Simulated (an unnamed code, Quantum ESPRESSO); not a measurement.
# Rh(100), 3 layers, 2×2 cell, S on a bridge site: simulated STM images, part 4 of 4

What would a tunnelling microscope show on Rh(100), 3 layers, 2×2 cell, S on a bridge site at either bias?

Quantum ESPRESSO 7.5; plane-wave DFT, PBE, GBRV ultrasoft pseudopotentials; geometry and cross-check by the unnamed code with PAW datasets.

So far. Step 2 (Relaxation with the unnamed code): The relaxation lowers the energy by 44 meV an atom. Held were the atoms numbered 1, 2, 3 and 4; the forces quoted are those on the free ones. Step 4 (Electrostatic potential): The vacuum slopes by 25 meV/Å, alike on both sides: the field of the images of an uncorrected polar slab, so these levels are no clean work functions.

### Step 9. Cross-check with the unnamed code

A second code with its own PAW datasets, on the same atoms.

Level of this step: plane-wave DFT, PBE, unnamed-code PAW (unnamed code).

File input.yaml:

```yaml
crystal:
  lattice:
    - [5.374011537, 0.0, 0.0]
    - [0.0, 5.374011537, 0.0]
    - [0.0, 0.0, 20.8]
  atoms:
    - { symbol: Rh, position: [0.0, 0.0, 0.3605769231] }
    - { symbol: Rh, position: [0.0, 0.5, 0.3605769231] }
    - { symbol: Rh, position: [0.5, 0.0, 0.3605769231] }
    - { symbol: Rh, position: [0.5, 0.5, 0.3605769231] }
    - { symbol: Rh, position: [0.25, 0.2501687127, 0.4491343416] }
    - { symbol: Rh, position: [0.25, 0.7498312873, 0.4491343416] }
    - { symbol: Rh, position: [0.75, 0.2485666841, 0.4509090869] }
    - { symbol: Rh, position: [0.75, 0.7514333159, 0.4509090869] }
    - { symbol: Rh, position: [-0.0045987014, 0.0, 0.5421253381] }
    - { symbol: Rh, position: [-0.000566041, 0.5, 0.5391374894] }
    - { symbol: Rh, position: [0.5045987014, 0.0, 0.5421253381] }
    - { symbol: Rh, position: [0.500566041, 0.5, 0.5391374894] }
    - { symbol: S, position: [0.25, 0.0, 0.6258053868] }
kpoints:
  mp_grid: { grid: [8, 8, 1] }
hamiltonian:
  xc: pbe
scf:
  occupations: { method: fermi_dirac, width: 0.05 }
  convergence: { dr2_threshold: 1.0e-08 }
output:
  band_densities:
    - { e_range: [-0.5, 0.0] }
    - { e_range: [0.0, 0.5] }
    - { e_range: [-1.5, 0.0] }
  write_potential: true
  write_density: true
  volumetric_format: npy
```

Started as:

```
$ dft run input.yaml --threads 4 --pin off --max-ram 8192MiB --backend cpu --events-out ev --progress --plain --runs-dir out
```

Numbers of over 12 decimals in the logs are rounded to 6 here.

Output:

```text
[...]
Crystal: 13 atoms, lattice volume = 600.704 Å³
Basis set: ecut = 420 eV, 11653 PW (Γ)
Bands: 126, of which v1, the nominal top of the filled ones, is band 105 counted from 1 (104 counted from 0)
Symmetry: 4 space group operations
[...]
k-points: 25 of 64
[...]
SCF iter   1: F=—  HF=-77730.130337 eV  |F-HF|=—  |Δ(HF+E_count)|=         —  Δρ=8.35e-3  dr2=1.25e0  ethr=1.77e-3  ⟨swp⟩=8.1  Hψ=13486  notcnv=0  defer=61
[...]
SCF iter  10: F=-77730.092441 eV  HF=-77730.092441 eV  |F-HF|=3.09e-8  |Δ(HF+E_count)|=   8.35e-8  Δρ=8.33e-7  dr2=6.21e-9  ethr=4.76e-12  ⟨swp⟩=15.8  Hψ=10407  notcnv=0
SCF 1 converged in 10 iterations: F = -77730.092441 eV  dr2 = 6.21e-9
[...]
SCF converged after 10 iterations
Free energy (F): -77730.092441 eV
[...]
Internal energy: -77729.936375 eV  (E = F + TS)
E sigma→0 (E₀):  -77730.014408 eV
Entropy (-TS):   -0.156066 eV (-12.005 meV/atom)
Fermi energy:    2.792273 eV
[...]
--- Band table (eV; the first three rows and the last of 25) ---
  k-point 0: bands = [... 101 lower, 2.9384, 2.9985, 3.0480, 3.0899, 3.1472, 3.2500, 3.4188, 3.4199, ... 17 higher]
  k-point 1: bands = [... 101 lower, 2.8338, 3.0292, 3.0340, 3.0796, 3.1013, 3.1682, 3.1719, 3.3591, ... 17 higher]
  k-point 2: bands = [... 101 lower, 2.6314, 2.6423, 2.7966, 3.0257, 3.0907, 3.1461, 3.2143, 3.2894, ... 17 higher]
  k-point 24: bands = [... 101 lower, 1.8487, 1.8899, 1.9072, 1.9222, 2.0178, 2.3077, 2.3434, 2.6341, ... 17 higher]
--- Band densities, each state counted as filled ---
  window                                       electrons  max residual (eV)  cut levels
  e_range: [-0.5, 0]                            9.781250             1.4e-5           0
  e_range: [0, 0.5]                            10.312500             4.6e-4           0
  e_range: [-1.5, 0]                           32.218750             1.4e-5           0
```

The job ended after 59 s (4 threads of Arm Neoverse V2, shared host; peak memory 2.9 GiB; 3.8 min of CPU time).

Read from the output:

- free energy: -77730.0924 eV
- energy at zero smearing: -77730.0144 eV
- smearing term TS: 0.1561 eV
- Fermi energy: 2.792 eV
- corrugation, -0.5 to 0 eV, current set at 2.5 Å: 1.209 Å
- corrugation, -0.5 to 0 eV, current set at 3.5 Å: 0.8707 Å
- decay constant κ of the states from -0.5 to 0 eV (the density falls as exp(−2κz)): 1.329 Å⁻¹
- apparent barrier height (κ/0.512)², -0.5 to 0 eV: 6.725 eV
- corrugation, 0 to 0.5 eV, current set at 2.5 Å: 1.428 Å
- corrugation, 0 to 0.5 eV, current set at 3.5 Å: 1.149 Å
- decay constant κ of the states from 0 to 0.5 eV (the density falls as exp(−2κz)): 1.305 Å⁻¹
- apparent barrier height (κ/0.512)², 0 to 0.5 eV: 6.484 eV
- corrugation, -1.5 to 0 eV, current set at 2.5 Å: 1.134 Å
- corrugation, -1.5 to 0 eV, current set at 3.5 Å: 0.8663 Å

Tip height over the top atom over a1 and a2. Window -0.5 to 0 eV about the Fermi level; constant current, set by the mean density at 2.5 Å.

Ten even steps from '_' (1.71 Å) to '@' (2.92 Å), each cell a mean:
```
####%%%%@@@@@@@@@@@@@@@@@@@@@@%%%%####**++==--::..__________..::--==++**
**##%%%%@@@@@@@@@@@@@@@@@@@@@@%%%%##****++==--::..__________..::--==++**
**##%%%%%%@@@@@@@@@@@@@@@@@@%%%%%%##****++==--::..__________..::--==++**
**####%%%%%%@@@@@@@@@@@@@@%%%%%%####**++++==--::..__________..::--==++++
****####%%%%%%%%@@@@@@%%%%%%%%####****++==--::::..__________..::::--==++
++****####%%%%%%%%%%%%%%%%%%####****++++==--::....__________....::--==++
++++****##########%%##########****++++==----::..______________..::----==
==++++******##############******++++====--::::..______________..::::--==
====++++++******************++++++====--::::....______________....::::--
--====++++++++**********++++++++====----::::....______________....::::--
----====++++++++++++++++++++++====------::::....______________....::::--
--======++++++++++++++++++++++======----::::....______________....::::--
--====++++++**************++++++====----::::....______________....::::--
====++++********######********++++====----::....______________....::----
++++******##################******++++==--::::..______________..::::--==
++****######%%%%%%%%%%%%%%######****++====--::....__________....::--====
****####%%%%%%%%%%%%%%%%%%%%%%####****++==--::....__________....::--==++
**####%%%%%%@@@@@@@@@@@@@@%%%%%%####**++====--::..__________..::--====++
**####%%%%@@@@@@@@@@@@@@@@@@%%%%####**++++==--::..__________..::--==++++
**##%%%%%%@@@@@@@@@@@@@@@@@@%%%%%%##****++==--::..__________..::--==++**
**##%%%%@@@@@@@@@@@@@@@@@@@@@@%%%%##****++==--::..__________..::--==++**
####%%%%@@@@@@@@@@@@@@@@@@@@@@%%%%####**++==--::..__________..::--==++**
```
Columns: a1 from 0 to 0.972; rows upwards: a2 from 0 to 0.972.

Tip height over the top atom over a1 and a2. Window -0.5 to 0 eV about the Fermi level; constant current, set by the mean density at 3.5 Å.

Ten even steps from '0' (2.95 Å) to '9' (3.82 Å), each cell a mean:
```
678899999999999887665432110001123456
678889999999998887665432110001123456
677889999999998877665432110001123456
677888999999988877655432110001123455
667788899999888776654432100000123445
567778888888887776554322100000122345
566777788888777766544321100000112344
556667777777776665543321100000112334
455666777777766655443221000000012234
445566666766666554433211000000011233
445566666666666554433211000000011233
445566666666666554433211000000011233
455666677777666655433221000000012233
455667777777776655443221100000112234
556677778887777665544321100000112344
566778888888887766554322100000122345
667788888988888776654332100000123345
677888999999988877655432110001123455
677889999999998877655432110001123455
678889999999998887665432110001123456
678899999999999887665432110001123456
778899999999999887765432110001123456
```
Columns: a1 from 0 to 0.972; rows upwards: a2 from 0 to 0.972.

### Step 10. Ground state, with diagonalization = paro

How much does a setting matter? One run is repeated with a change.

Level of this step: plane-wave DFT, PBE, GBRV ultrasoft pseudopotentials (Quantum ESPRESSO 7.5).

File scf.w0.in:

```
&control
  prefix = 'scf.w0'
  outdir = './out'
  pseudo_dir = './pseudo'
  calculation = 'scf'
  tprnfor = .true.
/
&system
  ibrav = 0
  nat = 13
  ntyp = 2
  ecutwfc = 40
  ecutrho = 200
  occupations = 'smearing'
  smearing = 'gaussian'
  degauss = 0.01
/
&electrons
  conv_thr = 1e-07
  mixing_beta = 0.4
  electron_maxstep = 120
  mixing_mode = 'local-TF'
  diagonalization = 'paro'
/
ATOMIC_SPECIES
  Rh  102.9055  rh_pbe_v1.4.uspp.F.UPF
  S   32.0600  s_pbe_v1.4.uspp.F.UPF
CELL_PARAMETERS angstrom
  5.37401153700000 0.00000000000000 0.00000000000000
  0.00000000000000 5.37401153700000 0.00000000000000
  0.00000000000000 0.00000000000000 20.80000000000000
ATOMIC_POSITIONS crystal
  Rh  0.000000000000 0.000000000000 0.360576923100
  Rh  0.000000000000 0.500000000000 0.360576923100
  Rh  0.500000000000 0.000000000000 0.360576923100
  Rh  0.500000000000 0.500000000000 0.360576923100
  Rh  0.250000000000 0.250168712738 0.449134341605
  Rh  0.250000000000 0.749831287262 0.449134341605
  Rh  0.750000000000 0.248566684062 0.450909086937
  Rh  0.750000000000 0.751433315938 0.450909086937
  Rh  -0.004598701403 0.000000000000 0.542125338076
  Rh  -0.000566041032 0.500000000000 0.539137489372
  Rh  0.504598701403 0.000000000000 0.542125338076
  Rh  0.500566041032 0.500000000000 0.539137489372
  S   0.250000000000 0.000000000000 0.625805386784
K_POINTS automatic
  4 4 1 0 0 0
```

Started as:

```
$ OMP_NUM_THREADS=1 mpirun -n 4 pw.x -nk 1 -in scf.w0.in > scf.w0.out
```

Output:

```text
[banner, memory and clock lines left out]
Program PWSCF v.7.5 starts
[citation notice left out]

[...]
Message from routine setup:
[...]
bravais-lattice index     =            0
     lattice parameter (alat)  =      10.1554  a.u.
     unit-cell volume          =    4053.7515 (a.u.)^3
     number of atoms/cell      =           13
     number of atomic types    =            2
     number of electrons       =       186.00
     number of Kohn-Sham states=          112
     kinetic-energy cutoff     =      40.0000  Ry
     charge density cutoff     =     200.0000  Ry
     scf convergence threshold =      1.0E-07
     mixing beta               =       0.4000
     number of iterations used =            8  local-TF  mixing
     Exchange-correlation=  SLA  PW   PBX  PBC
                           (   1   4   3   4   0   0   0)

[...]
PseudoPot. # 1 for Rh read from file:
     ./pseudo/rh_pbe_v1.4.uspp.F.UPF
     Pseudo is Ultrasoft + core correction, Zval = 15.0
     Generated by new atomic code, or converted to UPF format
     Using radial grid of  969 points,  7 beta functions with:
                l(1) =   0
                l(2) =   0
                l(3) =   1
                l(4) =   1
                l(5) =   2
                l(6) =   2
                l(7) =   2
     Q(r) pseudized with  8 coefficients,  rinner =    1.200   1.200   1.200
                                                       1.200   1.200

     PseudoPot. # 2 for S  read from file:
     ./pseudo/s_pbe_v1.4.uspp.F.UPF
     Pseudo is Ultrasoft + core correction, Zval =  6.0
     Generated by new atomic code, or converted to UPF format
     Using radial grid of  907 points,  6 beta functions with:
                l(1) =   0
                l(2) =   0
                l(3) =   1
                l(4) =   1
                l(5) =   2
                l(6) =   2
     Q(r) pseudized with  8 coefficients,  rinner =    1.300   1.300   1.300
                                                       1.300   1.300

     atomic species   valence    mass     pseudopotential
     Rh               15.00   102.90550     Rh( 1.00)
     S                 6.00    32.06000     S ( 1.00)

      4 Sym. Ops. (no inversion) found ( 2 have fractional translation)

[...]
number of k points=     9  Gaussian smearing, width (Ry)=  0.0100
[...]
Dense  grid:   193641 G-vectors     FFT dimensions: (  48,  45, 180)

     Smooth grid:   138543 G-vectors     FFT dimensions: (  48,  45, 160)

     Initial potential from superposition of free atoms

     starting charge     179.9988, renormalised to     186.0000

     negative rho (up, down):  6.799E-01 0.000E+00
     Starting wfcs are  148 randomized atomic wfcs

     Self-consistent Calculation

     iteration #  1     ecut=    40.00 Ry     beta= 0.40
     ParO style diagonalization
     ethr =  1.00E-02,  avg # of iterations =  6.5

     negative rho (up, down):  7.013E-01 0.000E+00

     total energy              =   -2077.74972078 Ry
     estimated scf accuracy    <      24.86958406 Ry

     iteration #  2     ecut=    40.00 Ry     beta= 0.40
     ParO style diagonalization
[...]
negative rho (up, down):  7.162E-01 0.000E+00

[...]
total energy              =   -2078.06123921 Ry
     estimated scf accuracy    <       4.07180402 Ry

     iteration #  3     ecut=    40.00 Ry     beta= 0.40
     ParO style diagonalization
[...]
negative rho (up, down):  7.318E-01 0.000E+00

[...]
total energy              =   -2077.92811198 Ry
     estimated scf accuracy    <       1.80108997 Ry

     iteration #  4     ecut=    40.00 Ry     beta= 0.40
     ParO style diagonalization
[...]
negative rho (up, down):  7.333E-01 0.000E+00

[...]
total energy              =   -2078.03108552 Ry
     estimated scf accuracy    <       0.14886246 Ry

     iteration #  5     ecut=    40.00 Ry     beta= 0.40
     ParO style diagonalization
[...]
negative rho (up, down):  7.342E-01 0.000E+00

[...]
total energy              =   -2078.02646209 Ry
     estimated scf accuracy    <       0.08468161 Ry

     iteration #  6     ecut=    40.00 Ry     beta= 0.40
     ParO style diagonalization
[...]
negative rho (up, down):  7.317E-01 0.000E+00

[...]
total energy              =   -2078.02844696 Ry
     estimated scf accuracy    <       0.01572472 Ry

[...]
iteration # 16     ecut=    40.00 Ry     beta= 0.40
     ParO style diagonalization
[...]
negative rho (up, down):  6.938E-01 0.000E+00

[...]
total energy              =   -2078.02694847 Ry
     estimated scf accuracy    <       0.00000116 Ry

     iteration # 17     ecut=    40.00 Ry     beta= 0.40
     ParO style diagonalization
[...]
negative rho (up, down):  6.937E-01 0.000E+00

[...]
total energy              =   -2078.02694852 Ry
     estimated scf accuracy    <       0.00000025 Ry

     iteration # 18     ecut=    40.00 Ry     beta= 0.40
     ParO style diagonalization
[...]
negative rho (up, down):  6.937E-01 0.000E+00

[...]
total energy              =   -2078.02694863 Ry
     estimated scf accuracy    <       0.00000011 Ry

     iteration # 19     ecut=    40.00 Ry     beta= 0.40
     ParO style diagonalization
[...]
negative rho (up, down):  6.936E-01 0.000E+00

[...]
End of self-consistent calculation

          k = 0.0000 0.0000 0.0000 ( 17363 PWs)   bands (ev):

   -44.6068 -44.5859 -44.5210 -44.5171 -44.4995 -44.3967 -44.3520 -44.2499
   -44.2195 -44.1979 -44.1528 -44.1271 -44.0975 -44.0817 -44.0096 -43.9952
   -43.9407 -43.8555 -43.8075 -43.8018 -43.8008 -43.7700 -43.7267 -43.5582
   -43.5569 -43.5335 -43.5245 -43.4801 -43.4766 -43.4727 -43.4725 -43.4626
   -43.4604 -43.4498 -43.4497 -43.4316 -10.4397  -4.4022  -3.3597  -3.2722
    -3.1274  -3.0890  -2.9810  -2.9030  -2.8913  -2.8767  -2.6999  -2.6950
    -2.5319  -2.0926  -1.9381  -1.7437  -1.4935  -1.2764  -1.1533  -1.1025
    -0.8099  -0.8092  -0.7654  -0.5438  -0.5287  -0.3987  -0.2540  -0.2086
    -0.1687  -0.1348  -0.0564  -0.0233  -0.0104   0.0457   0.3163   0.4715
     0.4805   0.9809   1.1086   1.1387   1.2595   1.6618   1.6854   1.7276
     1.7878   1.9623   1.9788   2.0479   2.1356   2.1979   2.4086   2.5274
     2.6250   2.6448   2.7081   2.7410   2.7858   2.8541   2.9563   3.1202
     3.1228   3.1258   3.3972   3.4985   3.5281   3.8328   3.9907   4.4894
     4.5416   5.0617   5.2644   5.2986   5.5923   5.9626   7.2074   7.3061

          k = 0.0000 0.2500 0.0000 ( 17338 PWs)   bands (ev):

   -44.5752 -44.5610 -44.5273 -44.4898 -44.4531 -44.3913 -44.3388 -44.2680
   -44.2430 -44.1958 -44.1945 -44.1445 -44.1253 -44.1019 -43.9764 -43.9603
   -43.9322 -43.8404 -43.8001 -43.7771 -43.7659 -43.7590 -43.7260 -43.6002
   -43.5737 -43.5488 -43.5240 -43.5223 -43.5052 -43.4787 -43.4779 -43.4726
   -43.4622 -43.4596 -43.4496 -43.4334 -10.4334  -4.0459  -3.1533  -3.1100
    -3.0259  -2.8741  -2.7360  -2.7007  -2.6973  -2.6083  -2.6069  -2.5111
    -2.3603  -1.8911  -1.8417  -1.8085  -1.4920  -1.3567  -1.1701  -0.9874
    -0.9680  -0.8514  -0.8103  -0.7340  -0.6360  -0.4478  -0.3212  -0.2150
    -0.1123  -0.0427  -0.0204   0.0135   0.0139   0.0767   0.1881   0.3154
     0.6602   0.8064   0.9307   1.1873   1.2848   1.3053   1.4067   1.5452
     1.6010   1.7054   1.8764   1.9266   2.0454   2.0579   2.1308   2.1729
     2.1877   2.3374   2.3462   2.5035   2.7304   2.7894   2.8367   2.9170
     2.9897   2.9906   3.0414   3.2078   3.2271   3.5321   3.6725   3.8058
     4.4808   5.6076   5.8520   5.8693   6.2193   6.8093   7.2447   7.4211

[...]
the Fermi energy is     2.5118 ev

!    total energy              =   -2078.02694873 Ry
     estimated scf accuracy    <       0.00000004 Ry
     smearing contrib. (-TS)   =      -0.01294858 Ry
     internal energy E=F+TS    =   -2078.01400016 Ry

     The total energy is F=E-TS. E is the sum of the following terms:
     one-electron contribution =  -14702.92043544 Ry
     hartree contribution      =    7394.23237848 Ry
     xc contribution           =    -367.24749497 Ry
     ewald contribution        =    5597.92155177 Ry

     convergence has been achieved in  19 iterations

     negative rho (up, down):  6.936E-01 0.000E+00

     Forces acting on atoms (cartesian axes, Ry/au):

     atom    1 type  1   force =    -0.00648072    0.00000000    0.00094644
     atom    2 type  1   force =    -0.00082092    0.00000000   -0.00347696
     atom    3 type  1   force =     0.00648072    0.00000000    0.00094644
     atom    4 type  1   force =     0.00082092    0.00000000   -0.00347696
     atom    5 type  1   force =     0.00000000   -0.00015798    0.00033358
     atom    6 type  1   force =     0.00000000    0.00015798    0.00033358
     atom    7 type  1   force =     0.00000000   -0.00005509   -0.00016793
     atom    8 type  1   force =     0.00000000    0.00005509   -0.00016793
     atom    9 type  1   force =    -0.00067681   -0.00000000    0.00034404
     atom   10 type  1   force =     0.00023621    0.00000000    0.00136434
     atom   11 type  1   force =     0.00067681    0.00000000    0.00034404
     atom   12 type  1   force =    -0.00023621    0.00000000    0.00136434
     atom   13 type  2   force =     0.00000000    0.00000000    0.00131299

     Total force =     0.010879     Total SCF correction =     0.000758

[...]
```

Beside the run it was changed from:

```tsv
quantity	this run	unchanged run	difference
free energy (eV)	-28273.00	-28273.00	-2.7e-7
SCF iterations	19	19
```

The free energy moves by -2.1e-05 meV an atom.

### Step 11. Self-consistent run, with conv_thr = 0.3

Another try, with an input changed as a hurried user might.

File scf.bad.in:

```
&control
  prefix = 'scf.bad'
  outdir = './out'
  pseudo_dir = './pseudo'
  calculation = 'scf'
  tprnfor = .true.
  conv_thr = 0.3
/
&system
  ibrav = 0
  nat = 13
  ntyp = 2
  ecutwfc = 40
  ecutrho = 200
  occupations = 'smearing'
  smearing = 'gaussian'
  degauss = 0.01
/
&electrons
  conv_thr = 1e-07
  mixing_beta = 0.4
  electron_maxstep = 100
  mixing_mode = 'local-TF'
/
ATOMIC_SPECIES
  Rh  102.9055  rh_pbe_v1.4.uspp.F.UPF
  S   32.0600  s_pbe_v1.4.uspp.F.UPF
CELL_PARAMETERS angstrom
  5.37401153700000 0.00000000000000 0.00000000000000
  0.00000000000000 5.37401153700000 0.00000000000000
  0.00000000000000 0.00000000000000 20.80000000000000
ATOMIC_POSITIONS crystal
  Rh  0.000000000000 0.000000000000 0.360576923100
  Rh  0.000000000000 0.500000000000 0.360576923100
  Rh  0.500000000000 0.000000000000 0.360576923100
  Rh  0.500000000000 0.500000000000 0.360576923100
  Rh  0.250000000000 0.250168712738 0.449134341605
  Rh  0.250000000000 0.749831287262 0.449134341605
  Rh  0.750000000000 0.248566684062 0.450909086937
  Rh  0.750000000000 0.751433315938 0.450909086937
  Rh  -0.004598701403 0.000000000000 0.542125338076
  Rh  -0.000566041032 0.500000000000 0.539137489372
  Rh  0.504598701403 0.000000000000 0.542125338076
  Rh  0.500566041032 0.500000000000 0.539137489372
  S   0.250000000000 0.000000000000 0.625805386784
K_POINTS automatic
  4 4 1 0 0 0
```

Started as:

```
$ OMP_NUM_THREADS=1 mpirun -n 4 pw.x -nk 1 -in scf.bad.in > scf.bad.out
```

Output:

```text
[banner, memory and clock lines left out]
Program PWSCF v.7.5 starts

          URL

 %%%%%%%%%%%%%%%%%%%%%%%%%%%%%%%%%%%%%%%%%%%%%%%%%%%%%%%%%%%%%%%%%%%%%%%%%%%%%%
     Error in routine  read_namelists (1):
      bad line in namelist &control: "  conv_thr = 0.3" (error could be in the previous line)
 %%%%%%%%%%%%%%%%%%%%%%%%%%%%%%%%%%%%%%%%%%%%%%%%%%%%%%%%%%%%%%%%%%%%%%%%%%%%%%

     stopping ...
[the rest left out]
```

The program refused the input before any cycle.

The program's message: “Error in routine  read_namelists (1): bad line in namelist &control: "  conv_thr = 0.3" (error could be in the previous line)”

The change that led to it: control.conv_thr = 0.3.

The message: “read_namelists (1): bad line in namelist &control: " conv_thr = 0.3" (error could be in the previous line)”. The key doesn't belong in &control, and its own namelist already sets it; the stray line has to go.

### Step 12. What came out

| Item | Value |
| --- | --- |
| corrugation, -0.5 to 0 eV, current set at 2.5 Å | 1.22 Å |
| corrugation, 0 to 0.5 eV, current set at 2.5 Å | 1.44 Å |
| corrugation, -1.5 to 0 eV, current set at 2.5 Å | 1.17 Å |

What this shows: The largest range of heights, 1.44 Å, belongs to the window 0 to 0.5 eV. For filled states (-0.5 to 0 eV) the brightest point lies 0.0 Å, in the plane, from a top S atom, and the map's contrast (largest over least) is 23. For empty states (0 to 0.5 eV) the brightest point lies 0.0 Å, in the plane, from a top S atom, and the map's contrast (largest over least) is 47. Corrugations from the two codes differ by at most 0.04 Å. The images are Tersoff-Hamann maps for an s-wave tip at heights below those of a real microscope, with no tip-induced band bending.

[Logs are printed without paths, hosts, clocks, repeated set-up lines and the standing remarks that a program may print on its own settings, such as how far it seeks lower states.]

[Hosts, paths, dates, database ids (printed as entryN), source tags and the programs' standing remarks are cut or masked in the printed files.]

[Maps of the electrostatic potential energy from the unnamed code leave out the sawtooth potential of an applied field or a dipole correction, so their vacuum need not be flat; planar profiles and work functions include it.]
